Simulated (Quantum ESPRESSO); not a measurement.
# Carriers in Ca2SeO (invented, started as CuAu-ordered zincblende), part 2 of 6

Aim: where do the bands of Ca2SeO (invented, started as CuAu-ordered zincblende) have their extrema, how heavy are electrons and holes, and what Seebeck coefficient follows?

Quantum ESPRESSO 7.5; DFT PBEsol, scalar-relativistic, plane waves, GBRV ultrasoft pseudopotentials.

So far, gap on the ground-state mesh (eV): step 2 (a first look on a coarse mesh) 2.18.

## (3) Relaxation

Gaps and masses hang on the geometry, which is therefore relaxed at this level first.

relax.in reads:

```
 &control
    calculation='vc-relax',
    prefix='x',
    outdir='./tmp',
    pseudo_dir='./pseudo',
    tprnfor=.true.,
    tstress=.true.,
    forc_conv_thr=2.0d-05,
    etot_conv_thr=1.0d-07,
    nstep=40,
 /
 &system
    ibrav=0,
    nat=4,
    ntyp=3,
    ecutwfc=45.0,
    ecutrho=270.0,
    occupations='fixed',
    nbnd=18,
 /
 &electrons
    conv_thr=1.0d-11,
    mixing_beta=0.7,
    electron_maxstep=100,
 /
 &ions
 /
 &cell
    press_conv_thr=0.1,
 /
ATOMIC_SPECIES
 O      15.9990  O.upf
 Se     78.9710  Se.upf
 Ca     40.0780  Ca.upf
CELL_PARAMETERS angstrom
     4.311100000    0.000000000    0.000000000
     0.000000000    4.311100000    0.000000000
     0.000000000    0.000000000    6.096820000
ATOMIC_POSITIONS crystal
 O      0.000000000   0.000000000   0.000000000
 Se     0.500000000   0.500000000   0.500000000
 Ca     0.000000000   0.500000000   0.250000000
 Ca     0.500000000   0.000000000   0.750000000
K_POINTS automatic
 6 6 4 0 0 0
```

Launch:

```bash
OMP_NUM_THREADS=1 mpirun -n 4 pw.x -nk 4 -in relax.in > relax.out
```

The program printed:

```text
[banner, memory and clock lines left out]
Program PWSCF v.7.5

     Message from routine setup:
     using ibrav=0 with symmetry is DISCOURAGED, use correct ibrav instead

     G-vector sticks info

     bravais-lattice index     =            0
     lattice parameter (alat)  =       8.1468  a.u.
     unit-cell volume          =     764.6737 (a.u.)^3
     number of atoms/cell      =            4
     number of atomic types    =            3
     number of electrons       =        32.00
     number of Kohn-Sham states=           18
     kinetic-energy cutoff     =      45.0000  Ry
     charge density cutoff     =     270.0000  Ry
     scf convergence threshold =      1.0E-11
     mixing beta               =       0.7000
     number of iterations used =            8  plain     mixing
     energy convergence thresh.=      1.0E-07
     force convergence thresh. =      2.0E-05
     press convergence thresh. =      1.0E-01
     Exchange-correlation= SLA  PW   PSX  PSC
                           (   1   4  10   8   0   0   0)
     nstep                     =           40

     celldm(1)=   8.146798  celldm(2)=   0.000000  celldm(3)=   0.000000
     celldm(4)=   0.000000  celldm(5)=   0.000000  celldm(6)=   0.000000

     crystal axes: (cart. coord. in units of alat)
               a(1) = (   1.000000   0.000000   0.000000 )
               a(2) = (   0.000000   1.000000   0.000000 )
               a(3) = (   0.000000   0.000000   1.414214 )

     reciprocal axes: (cart. coord. in units 2 pi/alat)
               b(1) = (  1.000000  0.000000  0.000000 )
               b(2) = (  0.000000  1.000000  0.000000 )
               b(3) = (  0.000000  0.000000  0.707106 )

     PseudoPot. # 1 for O  read from file:
     ./pseudo/O.upf
     Pseudo is Ultrasoft + core correction, Zval =  6.0
     Using radial grid of  737 points,  5 beta functions with:
                l(1) =   0
                l(2) =   0
                l(3) =   1
                l(4) =   1
                l(5) =   2
     Q(r) pseudized with  8 coefficients,  rinner =    0.900   0.900   0.900
                                                       0.900   0.900

     PseudoPot. # 2 for Se read from file:
     ./pseudo/Se.upf
     Pseudo is Ultrasoft + core correction, Zval =  6.0
     Using radial grid of  877 points,  6 beta functions with:
                l(1) =   0
                l(2) =   0
                l(3) =   1
                l(4) =   1
                l(5) =   2
                l(6) =   2
     Q(r) pseudized with  8 coefficients,  rinner =    1.300   1.300   1.300
                                                       1.300   1.300

     PseudoPot. # 3 for Ca read from file:
     ./pseudo/Ca.upf
     Pseudo is Ultrasoft + core correction, Zval = 10.0
     Using radial grid of  845 points,  6 beta functions with:
                l(1) =   0
                l(2) =   0
                l(3) =   1
                l(4) =   1
                l(5) =   2
[...]
Q(r) pseudized with  8 coefficients,  rinner =    1.500   1.500   1.500
                                                       1.500   1.500

     atomic species   valence    mass     pseudopotential
     O                 6.00    15.99900     O ( 1.00)
     Se                6.00    78.97100     Se( 1.00)
     Ca               10.00    40.07800     Ca( 1.00)

      8 Sym. Ops. (no inversion) found

   Cartesian axes

     site n.     atom                  positions (alat units)
         1        O      tau(   1) = (   0.0000000   0.0000000   0.0000000  )
         2        Se     tau(   2) = (   0.5000000   0.5000000   0.7071072  )
         3        Ca     tau(   3) = (   0.0000000   0.5000000   0.3535536  )
         4        Ca     tau(   4) = (   0.5000000   0.0000000   1.0606609  )

     number of k points=    30
                       cart. coord. in units 2pi/alat
        k(    1) = (   0.0000000   0.0000000   0.0000000), wk =   0.0138889
        k(    2) = (   0.0000000   0.0000000   0.1767766), wk =   0.0277778
        k(    3) = (   0.0000000   0.0000000  -0.3535532), wk =   0.0138889
        k(    4) = (   0.0000000   0.1666667   0.0000000), wk =   0.0555556
        k(    5) = (   0.0000000   0.1666667   0.1767766), wk =   0.1111111
        k(    6) = (   0.0000000   0.1666667  -0.3535532), wk =   0.0555556
        k(    7) = (   0.0000000   0.3333333   0.0000000), wk =   0.0555556
        k(    8) = (   0.0000000   0.3333333   0.1767766), wk =   0.1111111
        k(    9) = (   0.0000000   0.3333333  -0.3535532), wk =   0.0555556
        k(   10) = (   0.0000000  -0.5000000   0.0000000), wk =   0.0277778
        k(   11) = (   0.0000000  -0.5000000   0.1767766), wk =   0.0555556
        k(   12) = (   0.0000000  -0.5000000  -0.3535532), wk =   0.0277778
        k(   13) = (   0.1666667   0.1666667   0.0000000), wk =   0.0555556
        k(   14) = (   0.1666667   0.1666667   0.1767766), wk =   0.1111111
        k(   15) = (   0.1666667   0.1666667  -0.3535532), wk =   0.0555556
        k(   16) = (   0.1666667   0.3333333   0.0000000), wk =   0.1111111
[...]
Dense  grid:    57261 G-vectors     FFT dimensions: (  45,  45,  64)

     Smooth grid:    31237 G-vectors     FFT dimensions: (  36,  36,  50)

     Check: negative core charge=   -0.000002

     Initial potential from superposition of free atoms

     starting charge      31.9896, renormalised to      32.0000
     Starting wfcs are   28 randomized atomic wfcs

     per-process dynamical memory:    55.9 Mb

     Self-consistent Calculation

     iteration #  1     ecut=    45.00 Ry     beta= 0.70
     Davidson diagonalization with overlap
     ethr =  1.00E-02,  avg # of iterations =  2.5

     total energy              =    -225.10275382 Ry
     estimated scf accuracy    <       0.97222445 Ry

     iteration #  2     ecut=    45.00 Ry     beta= 0.70
     Davidson diagonalization with overlap
     ethr =  3.04E-03,  avg # of iterations =  6.0

     total energy              =    -224.06732357 Ry
     estimated scf accuracy    <       9.72009334 Ry

     iteration #  3     ecut=    45.00 Ry     beta= 0.70
     Davidson diagonalization with overlap
     ethr =  3.04E-03,  avg # of iterations =  4.7

     total energy              =    -225.61494636 Ry
     estimated scf accuracy    <       0.24397688 Ry

     iteration #  4     ecut=    45.00 Ry     beta= 0.70
     Davidson diagonalization with overlap
     ethr =  7.62E-04,  avg # of iterations =  1.8

     total energy              =    -225.60438342 Ry
     estimated scf accuracy    <       0.10064079 Ry

     iteration #  5     ecut=    45.00 Ry     beta= 0.70
[...]
1        O      tau(   1) = (   0.0000000   0.0000000   0.0000000  )
         2        Se     tau(   2) = (   0.5299427   0.5299427   0.4578302  )
         3        Ca     tau(   3) = (   0.0000000   0.5299427  -0.0000079  )
         4        Ca     tau(   4) = (   0.5299427  -0.0000000   0.9156684  )

     number of k points=    30
                       cart. coord. in units 2pi/alat
[...]
k(   23) = (   0.3144994   0.3144994   0.2730270), wk =   0.1111111
        k(   24) = (   0.3144994   0.3144994  -0.5460539), wk =   0.0555556
        k(   25) = (   0.3144994  -0.4717491   0.0000000), wk =   0.0555556
        k(   26) = (   0.3144994  -0.4717491   0.2730270), wk =   0.1111111
        k(   27) = (   0.3144994  -0.4717491  -0.5460539), wk =   0.0555556
        k(   28) = (  -0.4717491  -0.4717491   0.0000000), wk =   0.0138889
        k(   29) = (  -0.4717491  -0.4717491   0.2730270), wk =   0.0277778
        k(   30) = (  -0.4717491  -0.4717491  -0.5460539), wk =   0.0138889

     Dense  grid:    41667 G-vectors     FFT dimensions: (  45,  45,  40)

     Smooth grid:    22707 G-vectors     FFT dimensions: (  40,  40,  32)

     Check: negative core charge=   -0.000002

     Initial potential from superposition of free atoms

     starting charge      31.9896, renormalised to      32.0000
     Starting wfcs are   28 randomized atomic wfcs

     per-process dynamical memory:    69.2 Mb

     Self-consistent Calculation

[...]
total energy              =    -225.74689663 Ry
[...]
iteration #  8     ecut=    45.00 Ry     beta= 0.70
     Davidson diagonalization with overlap
     ethr =  1.21E-07,  avg # of iterations =  4.0

     total energy              =    -225.74691310 Ry
     estimated scf accuracy    <       0.00000733 Ry

     iteration #  9     ecut=    45.00 Ry     beta= 0.70
     Davidson diagonalization with overlap
     ethr =  2.29E-08,  avg # of iterations =  3.6

     total energy              =    -225.74691485 Ry
     estimated scf accuracy    <       0.00000049 Ry

     iteration # 10     ecut=    45.00 Ry     beta= 0.70
     Davidson diagonalization with overlap
     ethr =  1.53E-09,  avg # of iterations =  4.6

     total energy              =    -225.74691507 Ry
     estimated scf accuracy    <       0.00000007 Ry

     iteration # 11     ecut=    45.00 Ry     beta= 0.70
     Davidson diagonalization with overlap
     ethr =  2.03E-10,  avg # of iterations =  3.5

     total energy              =    -225.74691509 Ry
     estimated scf accuracy    <          6.0E-10 Ry

     iteration # 12     ecut=    45.00 Ry     beta= 0.70
     Davidson diagonalization with overlap
     ethr =  1.86E-12,  avg # of iterations =  7.9

     total energy              =    -225.74691509 Ry
     estimated scf accuracy    <          2.7E-09 Ry

     iteration # 13     ecut=    45.00 Ry     beta= 0.70
     Davidson diagonalization with overlap
     ethr =  1.86E-12,  avg # of iterations =  3.9

     total energy              =    -225.74691509 Ry
     estimated scf accuracy    <          1.1E-12 Ry

     iteration # 14     ecut=    45.00 Ry     beta= 0.70
     Davidson diagonalization with overlap
     ethr =  1.00E-13,  avg # of iterations =  4.1

     total energy              =    -225.74691509 Ry
     estimated scf accuracy    <          1.4E-12 Ry

     iteration # 15     ecut=    45.00 Ry     beta= 0.70
     Davidson diagonalization with overlap
     ethr =  1.00E-13,  avg # of iterations =  1.0

     End of self-consistent calculation

[...]
k = 0.0000 0.0000-0.5461 (  2816 PWs)   bands (ev):

[...]
k = 0.0000 0.1572-0.5461 (  2848 PWs)   bands (ev):

[...]
k = 0.0000 0.3145 0.0000 (  2824 PWs)   bands (ev):

[...]
k = 0.0000 0.3145 0.2730 (  2842 PWs)   bands (ev):

[...]
k = 0.0000 0.3145-0.5461 (  2862 PWs)   bands (ev):

[...]
k =-0.0000-0.4717 0.0000 (  2838 PWs)   bands (ev):

[...]
k =-0.0000-0.4717 0.2730 (  2826 PWs)   bands (ev):

[...]
k =-0.0000-0.4717-0.5461 (  2864 PWs)   bands (ev):

[...]
k = 0.1572 0.1572 0.0000 (  2829 PWs)   bands (ev):

[...]
k = 0.1572 0.1572 0.2730 (  2830 PWs)   bands (ev):

[...]
k = 0.1572 0.1572-0.5461 (  2846 PWs)   bands (ev):

[...]
k = 0.1572 0.3145 0.0000 (  2826 PWs)   bands (ev):

[...]
k = 0.1572 0.3145 0.2730 (  2837 PWs)   bands (ev):

[...]
k = 0.1572 0.3145-0.5461 (  2830 PWs)   bands (ev):

[...]
k = 0.1572-0.4717 0.0000 (  2808 PWs)   bands (ev):

[...]
k = 0.1572-0.4717 0.2730 (  2844 PWs)   bands (ev):

[...]
k = 0.1572-0.4717-0.5461 (  2852 PWs)   bands (ev):

[...]
k = 0.3145 0.3145 0.0000 (  2837 PWs)   bands (ev):

[...]
k = 0.3145 0.3145 0.2730 (  2846 PWs)   bands (ev):

[...]
10.1855  10.8951

          k = 0.3145 0.3145-0.5461 (  2826 PWs)   bands (ev):

[...]
10.0218  10.3932

          k = 0.3145-0.4717 0.0000 (  2826 PWs)   bands (ev):

[...]
10.1343  10.5978

          k = 0.3145-0.4717 0.2730 (  2840 PWs)   bands (ev):

[...]
10.4033  10.5731

          k = 0.3145-0.4717-0.5461 (  2840 PWs)   bands (ev):

   -32.5787 -32.5785 -14.2117 -14.1412 -13.8124 -13.8094 -13.6588 -13.3301
    -8.1227  -5.1581   3.5425   4.2273   4.2763   4.4105   4.7420   5.2543
     9.9448  10.0485

          k =-0.4717-0.4717 0.0000 (  2860 PWs)   bands (ev):

   -32.5830 -32.5830 -14.3050 -14.2304 -13.7247 -13.7247 -13.6290 -13.2887
    -8.0293  -5.1134   3.1900   3.1900   4.7474   4.7474   4.8098   5.5038
    10.6011  10.6011

          k =-0.4717-0.4717 0.2730 (  2840 PWs)   bands (ev):

   -32.5806 -32.5806 -14.2975 -14.2053 -13.7669 -13.7669 -13.6261 -13.2866
    -8.0177  -5.1449   3.5934   3.5934   4.2538   4.7560   4.7560   5.0271
    10.4465  10.4465

          k =-0.4717-0.4717-0.5461 (  2856 PWs)   bands (ev):

   -32.5782 -32.5782 -14.2900 -14.1799 -13.8085 -13.8085 -13.6233 -13.2845
    -8.0060  -5.1777   3.8098   4.1025   4.1025   4.6316   4.7293   4.7293
     9.7942   9.7942

     highest occupied, lowest unoccupied level (ev):     6.2705    8.0994

!    total energy              =    -225.74691509 Ry
     estimated scf accuracy    <          5.5E-14 Ry

     The total energy is the sum of the following terms:
     one-electron contribution =     -74.63894709 Ry
     hartree contribution      =      49.02334194 Ry
     xc contribution           =     -60.43167666 Ry
     ewald contribution        =    -139.69963328 Ry

     convergence has been achieved in  15 iterations

     Forces acting on atoms (cartesian axes, Ry/au):

     atom    1 type  1   force =     0.00000000    0.00000000    0.00000000
     atom    2 type  2   force =     0.00000000    0.00000000    0.00000000
     atom    3 type  3   force =     0.00000000    0.00000000    0.00000043
     atom    4 type  3   force =     0.00000000    0.00000000   -0.00000043

     Total force =     0.000001     Total SCF correction =     0.000000
     SCF correction compared to forces is large: reduce conv_thr to get better values

     Computing stress (Cartesian axis) and pressure

          total   stress  (Ry/bohr**3)                   (kbar)     P=       -0.07
  -0.00000004   0.00000000   0.00000000           -0.01        0.00        0.00
  -0.00000000  -0.00000004   0.00000000           -0.00       -0.01        0.00
   0.00000000   0.00000000  -0.00000140            0.00        0.00       -0.21

     XML data file, charge density, pseudopotentials, collected wavefunctions
```

Elapsed: 10 min, on 4 MPI ranks of Arm Neoverse V1, shared host; peak memory 0.15 GiB; 41 min of CPU time.

Relaxation path (22 of 38):

```csv
step,energy less that of the first step (eV),largest force (eV/Å),volume (Å³)
1,0.0000,2.9273,113.31
3,-0.7913,1.8739,109.39
5,-1.4097,0.3458,98.17
6,-1.4200,0.0974,98.71
8,-1.4263,0.0044,97.61
10,-1.4280,0.0260,96.68
12,-1.4289,0.0224,96.55
13,-1.4298,0.0206,96.47
15,-1.4332,0.0186,96.25
17,-1.4414,0.0333,95.69
19,-1.4708,0.1457,94.14
20,-1.5169,0.3130,92.39
22,-1.5581,0.8552,82.71
24,-1.6588,0.7394,85.79
26,-1.7594,0.4257,87.00
27,-1.8029,0.2436,87.58
29,-1.8460,0.0853,87.06
31,-1.8961,0.0185,84.51
33,-1.9037,0.0300,83.10
34,-1.9065,0.0117,82.66
36,-1.9070,0.0001,82.42
38,-1.9023,0.0000,82.42
```

```csv
cell as run,before,after,change
a (Å),4.311,4.569,+6.0 %
b (Å),4.311,4.569,+6.0 %
c (Å),6.097,3.948,-35.3 %
volume (Å³/atom),28.33,20.60,-27.3 %
```

The atoms that moved most (Å, as changes of fractional coordinates times the final cell):

```csv
atom,dx,dy,dz,length
Ca4,0.000,0.000,0.987,0.987
Ca3,0.000,0.000,-0.987,0.987
```

Final coordinates:

```cif
data_structure
_symmetry_space_group_name_H-M 'P 1'
_symmetry_Int_Tables_number 1
_cell_length_a 4.5693
_cell_length_b 4.5693
_cell_length_c 3.9475
_cell_angle_alpha 90.000
_cell_angle_beta 90.000
_cell_angle_gamma 90.000
_cell_volume 82.42
loop_
_atom_site_label
_atom_site_type_symbol
_atom_site_fract_x
_atom_site_fract_y
_atom_site_fract_z
_atom_site_occupancy
O1 O 0.00000 0.00000 0.00000 1
Se2 Se 0.50000 0.50000 0.50000 1
Ca3 Ca 0.00000 0.50000 0.99999 1
Ca4 Ca 0.50000 0.00000 0.00001 1
```

This step gave:

```
free energy                  : -3071.4433 eV
energy per atom              : -767.8608 eV
volume per atom              : 20.60 Å³
pressure                     : -0.007667 GPa
gap on the ground-state mesh : 1.829 eV
```

The relaxation ends with a largest force of 1.1e-5 eV/Å.

[end of part 2 of 6]

[Launcher and loader lines and one remark on files are left out of these logs.]

[Logs are printed without paths, hosts, clocks, repeated set-up lines and the standing remarks that a program may print on its own settings, such as how far it seeks lower states.]

[Hosts, paths, dates, database ids (printed as entryN), source tags and the programs' standing remarks are cut or masked in the printed files.]
